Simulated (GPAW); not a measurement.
Records of electronic-structure calculations.

```
! title: O/Pb(110): converging a work function
! method: GPAW, PAW setups; slab in vacuum (and 1 further level or step)
! program: GPAW 26.7.0
! settings of one run: mode pw, cutoff 500 eV, PBE, k mesh (7, 9), fermi-dirac smearing, smearing width 0.1 eV, nbands 140, dipole on, probe 4.8 Å
! cost: 11 runs, 68 min in all on 1 thread of Arm Neoverse V2, shared host (the runs of this entry)
! notes: The in-plane lattice was kept as typed, which isn’t the functional’s own and leaves some strain; spin-orbit coupling and temperature are left out.
! work function, upper and lower face: 3.583 and 3.816 eV
! dipole along the normal: 0.0219 e Å
CELL_PARAMETERS angstrom
4.95000 0.00000 0.00000
0.00000 3.50018 0.00000
0.00000 0.00000 21.50036
ATOMIC_POSITIONS crystal
Pb 0.00000 0.00000 0.32558
Pb 0.50000 0.50000 0.40697
Pb 0.00000 0.00000 0.48259
Pb 0.50000 0.50000 0.58124
Pb 0.00000 0.00000 0.66833
O 0.50000 0.00000 0.65198
```

[Logs are printed without paths, hosts, clocks, repeated set-up lines and the standing remarks that a program may print on its own settings, such as how far it seeks lower states.]

[Hosts, paths, dates, database ids (printed as entryN), source tags and the programs' standing remarks are cut or masked in the printed files.]
